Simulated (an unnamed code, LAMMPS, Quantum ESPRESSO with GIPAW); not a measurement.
# 11B and 17O NMR of a model of borate glass, part 3 of 3

LAMMPS, the unnamed code and Quantum ESPRESSO with GIPAW; PBEsol.

So far. Step 3 (Field gradients): The largest coupling is 7.3 MHz, on O27 (bridging B-O-B).

## 5. GIPAW: job nmr

Level of this step: DFT, PBEsol, plane-wave PAW (pslibrary 1.0.0 recipes), scalar-relativistic, GIPAW shieldings (Quantum ESPRESSO with GIPAW).

Linear response to a magnetic field of long wavelength gives the induced current, and from it the shielding tensor of every atom at once.

nmr.in

```
&inputgipaw
  job = 'nmr'
  prefix = 'x'
  tmp_dir = './tmp/'
  restart_mode = 'from_scratch'
  verbosity = 'low'
  q_gipaw = 0.01
  spline_ps = .true.
  conv_threshold = 1.0d-12
  use_nmr_macroscopic_shape = .false.
  pawproj(1) = .true.
  pawproj(2) = .true.
/
```

Launch:

```console
$ mpirun -np 4 gipaw.x -in nmr.in > nmr.out
```

Log:

```text
[banner, memory and clock lines left out]
[a note of our patched build left out]

     Parallelizing q-star over 1 images

     IMPORTANT: XC functional enforced from input :
     Exchange-correlation= PBESOL
                           (   1   4  10   8   0   0   0)
     Any further DFT definition will be discarded
     Please, verify this is what you really want

     Check: negative core charge=   -0.000004

     negative rho (up, down):  6.862E-04 0.000E+00
[...]
alpha_pv=     40.0742 eV

     spline_ps is .false., expect some extrapolation errors

     q-space interpolation up to    60.00 Rydberg

     GIPAW job: nmr
     NMR macroscopic correction: no
[...]
Computing the magnetic susceptibility     isolve=0    ethr=  0.1000E-11
     Starting from scratch
     k-point #    1 of     1      pool #  1

     End of magnetic susceptibility calculation

     f-sum rule (1st term):
          -201.7504          0.0563          0.0328
             0.0459       -201.8004          0.0935
             0.0308          0.0944       -201.7888

     f-sum rule (2nd term):
            -4.4005         -0.0170         -0.0048
            -0.0164         -4.3752         -0.0312
            -0.0037         -0.0299         -4.3608

     f-sum rule (should be  -206.1176):
          -206.1509          0.0393          0.0281
             0.0295       -206.1756          0.0623
             0.0271          0.0645       -206.1496

[... susceptibilities left out ...]
     Contributions to the NMR chemical shifts: -------------------------------

     Macroscopic shape contribution in ppm:                    0.00
             0.0000          0.0000          0.0000
             0.0000          0.0000          0.0000
             0.0000          0.0000          0.0000

     Core contribution in ppm:

     Atom  1  B   pos: (  0.523223  0.437402  0.038676)  core sigma:         164.77
     Atom  2  B   pos: (  0.261423  0.487810  0.546476)  core sigma:         164.77
     Atom  3  B   pos: (  1.071022  1.053328  0.547598)  core sigma:         164.77
     Atom  4  B   pos: (  0.278032  0.692163  0.313615)  core sigma:         164.77
     Atom  5  B   pos: (  0.503025  0.756342  0.597637)  core sigma:         164.77
[...]
Atom 18  B   pos: (  0.133950  0.791825  0.097485)  core sigma:         164.77
     Atom 19  O   pos: (  0.690334  0.714163  0.232882)  core sigma:         270.50
     Atom 20  O   pos: (  0.529877  0.365011  0.185016)  core sigma:         270.50
     Atom 21  O   pos: (  0.103089  0.951360  0.110457)  core sigma:         270.50
     Atom 22  O   pos: (  0.110648  0.512779  0.602137)  core sigma:         270.50
     Atom 23  O   pos: (  0.846074  0.539526  0.706093)  core sigma:         270.50
[...]
Atom 45  O   pos: (  0.031430  0.256776  0.194632)  core sigma:         270.50

     Bare contribution in ppm:

     Atom  1  B   pos: (  0.523223  0.437402  0.038676)  bare sigma:         -51.95
[...]
Atom  2  B   pos: (  0.261423  0.487810  0.546476)  bare sigma:         -50.42
[...]
Atom  3  B   pos: (  1.071022  1.053328  0.547598)  bare sigma:         -51.03
[...]
Atom  4  B   pos: (  0.278032  0.692163  0.313615)  bare sigma:         -52.26
[...]
Atom  5  B   pos: (  0.503025  0.756342  0.597637)  bare sigma:         -51.96
[...]
Atom 18  B   pos: (  0.133950  0.791825  0.097485)  bare sigma:         -54.82
[...]
Atom 19  O   pos: (  0.690334  0.714163  0.232882)  bare sigma:          36.71
[...]
Atom 20  O   pos: (  0.529877  0.365011  0.185016)  bare sigma:          38.89
[...]
Atom 21  O   pos: (  0.103089  0.951360  0.110457)  bare sigma:          39.83
[...]
Atom 22  O   pos: (  0.110648  0.512779  0.602137)  bare sigma:          41.29
[...]
Atom 21  O   pos: (  0.103089  0.951360  0.110457)  Total sigma:         145.94
[...]
O      21    anisotropy:    183.75    eta:    0.6622
[...]
Atom 22  O   pos: (  0.110648  0.512779  0.602137)  Total sigma:         151.31
[...]
O      22    anisotropy:   -149.10    eta:    0.9403
[...]
Atom 23  O   pos: (  0.846074  0.539526  0.706093)  Total sigma:         135.54
[...]
O      23    anisotropy:    141.78    eta:    0.8760
[...]
Atom 24  O   pos: (  0.759233  0.101548  0.773755)  Total sigma:         138.70
[...]
O      24    anisotropy:    -57.01    eta:    0.4903
[...]
Atom 25  O   pos: (  0.384690  0.812028  0.273711)  Total sigma:         137.99
[...]
O      25    anisotropy:    157.54    eta:    0.9155
[...]
Atom 26  O   pos: (  0.873945  0.180753  0.529566)  Total sigma:         159.41
[...]
O      26    anisotropy:   -141.85    eta:    0.9943
[...]
Atom 27  O   pos: (  0.138301  0.922348  0.659445)  Total sigma:         167.93
[...]
O      27    anisotropy:   -168.10    eta:    0.9425
[...]
Atom 28  O   pos: (  0.141315  0.687497  0.226252)  Total sigma:         138.80
[...]
O      28    anisotropy:   -108.68    eta:    0.8221
[...]
Atom 29  O   pos: (  0.317264  0.581260  0.424172)  Total sigma:         142.14
[...]
O      29    anisotropy:    117.00    eta:    0.9218
[...]
Atom 30  O   pos: (  0.621801  0.276384  0.592333)  Total sigma:         145.52
[...]
O      30    anisotropy:    115.62    eta:    0.7568
[...]
Atom 31  O   pos: (  0.357252  0.371365  0.603974)  Total sigma:         163.43
[...]
O      31    anisotropy:   -134.84    eta:    0.4315
[...]
Atom 32  O   pos: (  0.827857  0.555612  0.423963)  Total sigma:         153.66
[...]
O      32    anisotropy:    164.25    eta:    0.7792
[...]
Atom 33  O   pos: (  0.091534  0.038693  0.361630)  Total sigma:         138.15
[...]
O      33    anisotropy:    104.18    eta:    0.8229
[...]
Atom 34  O   pos: (  0.369336  0.745685  0.689797)  Total sigma:         129.16
[...]
O      34    anisotropy:    165.08    eta:    0.7229
[...]
Atom 35  O   pos: (  0.673405  0.134070  0.111396)  Total sigma:         150.78
[...]
O      35    anisotropy:    153.07    eta:    0.8667
[...]
Atom 36  O   pos: (  0.635450  0.884834  0.925690)  Total sigma:         140.33
[...]
O      36    anisotropy:    128.96    eta:    0.9931
[...]
Atom 37  O   pos: (  0.532904  0.598153  0.021340)  Total sigma:         156.19
[...]
O      37    anisotropy:    151.61    eta:    0.8186
[...]
Atom 38  O   pos: (  0.174443  0.752475  0.879351)  Total sigma:         138.00
[...]
O      38    anisotropy:   -129.34    eta:    0.7258
[...]
Atom 39  O   pos: (  0.438960  0.115239  0.272406)  Total sigma:         141.27
[...]
O      39    anisotropy:    -86.62    eta:    0.3957
[...]
Atom 40  O   pos: (  0.529994  0.891145  0.508938)  Total sigma:         141.02
[...]
O      40    anisotropy:    -86.27    eta:    0.6810
[...]
Atom 41  O   pos: (  0.515519  0.367911  0.836662)  Total sigma:         143.78
[...]
O      41    anisotropy:    -53.82    eta:    0.4332
[...]
Atom 42  O   pos: (  0.611482  0.636238  0.600769)  Total sigma:         146.30
[...]
O      42    anisotropy:   -110.89    eta:    0.9096
[...]
Atom 43  O   pos: (  0.867245  0.528098  0.138835)  Total sigma:         147.69
[...]
O      43    anisotropy:   -154.53    eta:    0.8211
[...]
Atom 44  O   pos: (  1.054647  0.444389  0.871701)  Total sigma:         148.75
[...]
O      44    anisotropy:    121.87    eta:    0.8073
[...]
Atom 45  O   pos: (  0.031430  0.256776  0.194632)  Total sigma:         151.42
[...]
O      45    anisotropy:   -139.27    eta:    0.8106
[...]
```

This build of gipaw.x prints that it isn't audited and that its numbers are no references by themselves.

The f-sum rule, a check on cutoff and mesh, is missed by at most 0.058 electrons on its diagonal, or 0.001 an atom. Its off-diagonal terms don't vanish on a single k-point.

## 6. NMR parameters atom by atom

To read the numbers as a spectroscopist would, each atom is sorted by its first and second neighbours.

The shieldings hold no macroscopic shape term. Neighbours count within bond cut-offs, each next neighbour once, also across a shared edge; Qn counts bridges to any network cation, and angles are those at anions between two network cations; modifiers count anions within a fixed reach (Li 2.6, Na and Ca 3.0, Sr 3.2, Ba 3.4, K 3.45 Å to O), and bonds to H stay out of an anion's mean; (×n) marks like atoms. Qn is a tetrahedron with n bridging anions; a number in brackets is a coordination number. C_Q is for 11B and 17O.

| atom | surroundings | further | mean bond (Å) | bridge angle (°) | σ_iso (ppm) | span (ppm) | C_Q (MHz) | η_Q |
| --- | --- | --- | --- | --- | --- | --- | --- | --- |
| B1 | B[3] | next 3 B | 1.366 | 136 | 76.1 | 11.6 | 2.22 | 0.14 |
| B2 | B[3] | next 3 B | 1.366 | 143 | 78.8 | 11.5 | 2.33 | 0.02 |
| B3 | B[3] | next 3 B | 1.366 | 142 | 77.8 | 12.4 | 2.28 | 0.14 |
| B4 | B[3] | next 3 B | 1.370 | 132 | 75.5 | 20.5 | 2.31 | 0.12 |
| B5 | B[3] | next 3 B | 1.368 | 141 | 76.7 | 9.7 | 2.48 | 0.04 |
| B6 | B[3] | next 3 B | 1.368 | 137 | 76.3 | 5.6 | 2.24 | 0.20 |
| B7 | B[3] | next 3 B | 1.367 | 142 | 77.8 | 8.8 | 2.44 | 0.14 |
| B8 | B[3] | next 3 B | 1.372 | 131 | 74.3 | 4.9 | 2.48 | 0.09 |
| B9 | B[3] | next 3 B | 1.370 | 128 | 73.2 | 15.0 | 2.59 | 0.18 |
| B10 | B[3] | next 3 B | 1.373 | 135 | 74.1 | 5.5 | 2.46 | 0.07 |
| B11 | B[3] | next 3 B | 1.369 | 134 | 74.5 | 9.0 | 2.47 | 0.06 |
| B12 | B[3] | next 3 B | 1.368 | 146 | 78.6 | 11.2 | 2.49 | 0.15 |
| B13 | B[3] | next 3 B | 1.368 | 133 | 73.8 | 9.7 | 2.71 | 0.03 |
| B14 | B[3] | next 3 B | 1.370 | 138 | 75.5 | 7.6 | 2.45 | 0.05 |
| B15 | B[3] | next 3 B | 1.367 | 134 | 76.4 | 10.6 | 2.34 | 0.06 |
| B16 | B[3] | next 3 B | 1.374 | 140 | 75.5 | 10.4 | 2.43 | 0.15 |
| B17 | B[3] | next 3 B | 1.370 | 134 | 74.7 | 10.1 | 2.37 | 0.01 |
| B18 | B[3] | next 3 B | 1.372 | 127 | 71.7 | 7.1 | 2.65 | 0.07 |
| O19 | bridging B-O-B | - | 1.377 | 122 | 135.5 | - | -5.68 | 0.22 |
| O20 | bridging B-O-B | - | 1.377 | 119 | 142.0 | - | -5.60 | 0.31 |
| O21 | bridging B-O-B | - | 1.371 | 131 | 145.9 | - | -5.86 | 0.73 |
| O22 | bridging B-O-B | - | 1.369 | 141 | 151.3 | - | -6.51 | 0.76 |
| O23 | bridging B-O-B | - | 1.377 | 132 | 135.5 | - | -5.96 | 0.66 |
| O24 | bridging B-O-B | - | 1.358 | 142 | 138.7 | - | -6.48 | 0.19 |
| O25 | bridging B-O-B | - | 1.383 | 134 | 138.0 | - | -6.43 | 0.82 |
| O26 | bridging B-O-B | - | 1.372 | 135 | 159.4 | - | -6.14 | 0.75 |
| O27 | bridging B-O-B | - | 1.361 | 157 | 167.9 | - | -7.35 | 0.94 |
| O28 | bridging B-O-B | - | 1.379 | 116 | 138.8 | - | -5.51 | 0.50 |
| O29 | bridging B-O-B | - | 1.366 | 145 | 142.1 | - | -6.72 | 0.43 |
| O30 | bridging B-O-B | - | 1.376 | 133 | 145.5 | - | -6.08 | 0.44 |
| O31 | bridging B-O-B | - | 1.358 | 143 | 163.4 | - | -7.04 | 0.87 |
| O32 | bridging B-O-B | - | 1.367 | 137 | 153.7 | - | -6.54 | 0.66 |
| O33 | bridging B-O-B | - | 1.372 | 133 | 138.2 | - | -6.19 | 0.45 |
| O34 | bridging B-O-B | - | 1.368 | 148 | 129.2 | - | -6.89 | 0.77 |
| O35 | bridging B-O-B | - | 1.376 | 125 | 150.8 | - | 6.89 | 0.79 |
| O36 | bridging B-O-B | - | 1.372 | 133 | 140.3 | - | -6.04 | 0.70 |
| O37 | bridging B-O-B | - | 1.361 | 138 | 156.2 | - | -6.58 | 0.80 |
| O38 | bridging B-O-B | - | 1.366 | 133 | 138.0 | - | -6.08 | 0.97 |
| O39 | bridging B-O-B | - | 1.356 | 141 | 141.3 | - | -6.25 | 0.23 |
| O40 | bridging B-O-B | - | 1.366 | 126 | 141.0 | - | -5.73 | 0.36 |
| O41 | bridging B-O-B | - | 1.364 | 152 | 143.8 | - | -6.80 | 0.26 |
| O42 | bridging B-O-B | - | 1.366 | 150 | 146.3 | - | -6.98 | 0.66 |
| O43 | bridging B-O-B | - | 1.371 | 142 | 147.7 | - | -6.51 | 0.72 |
| O44 | bridging B-O-B | - | 1.375 | 133 | 148.7 | - | -6.35 | 0.43 |
| O45 | bridging B-O-B | - | 1.361 | 139 | 151.4 | - | -6.42 | 0.72 |

Gathered by surroundings (P_Q = |C_Q| (1 + η²/3)^½):

```csv
nucleus,surroundings,atoms,scale,mean (ppm),range (ppm),mean P_Q (MHz)
11B,B[3],18,σ_iso,75.6,71.7 to 78.8,2.43
17O,bridging B-O-B,27,σ_iso,145.6,129.2 to 167.9,6.78
```

## 7. What the settings change

One setting is changed on the same model to see how far the values hang on it.

Mean and r.m.s. change of σ_iso (ppm) by element against the run above.

```
                                           run  B mean  B r.m.s.  O mean  O r.m.s.
atoms and cell as quenched, not relaxed by DFT    +4.0       4.5    -4.7       8.7
```

## 8. Summary of results

```json
{"non-bridging anions per network cation": "0.00", "share of four-coordinate boron": "0 of 18", "11B, B with 3 neighbours": "18 atoms, mean σ_iso 75.6 ppm, mean P_Q 2.43 MHz", "17O, bridging B-O-B": "27 atoms, mean σ_iso 145.6 ppm, mean P_Q 6.78 MHz"}
```

**Reading.** The 45 atoms fall into 2 classes of surroundings; 11B covers σ_iso 71.7 to 78.8 ppm over B[3]. Over the 18 sites of class B[3], σ_iso rises with the mean bridging angle, by 0.33 ppm for each degree (correlation +0.90). The cell shrank by 1.8 % in volume. With atoms and cell as quenched, not relaxed by DFT the shieldings of O move most, by 8.7 ppm r.m.s. The shares of structural units belong to this one small cell, cooled at 20 K/ps, and are not those of a real glass; strain and the lack of motion tend to raise C_Q of tetrahedral and modifier sites. In tests on four oxide crystals this set-up gave field gradients 4 to 9 % above those of a second PAW code at oxygen, and 6 % below at Al in corundum. The response used a single k-point, (¼, ¼, ¼). In tests on three oxide cells of about 25 atoms that left errors of 1 to 3.5 ppm on Si and Al, under 1 ppm on B, Li and H and 5 to 12 ppm on O (r.m.s., against a shifted 2×2×2 mesh); other nuclei were not tested. Spans missed by up to 10 ppm on Si and Al and by tens of ppm on O, so none are given for anions.

[Banner, clock, file and message-heading lines were taken out of the pw.x and gipaw.x logs.]

[Logs are printed without paths, hosts, clocks, repeated set-up lines and the standing remarks that a program may print on its own settings, such as how far it seeks lower states.]

[Hosts, paths, dates, database ids (printed as entryN), source tags and the programs' standing remarks are cut or masked in the printed files.]

[Where a shifted k mesh is named, it is that of the shielding runs; field gradients and relaxations by the unnamed code can have run on the unshifted mesh.]

[This study's Quantum ESPRESSO runs used a patched development version (8.0dev).]
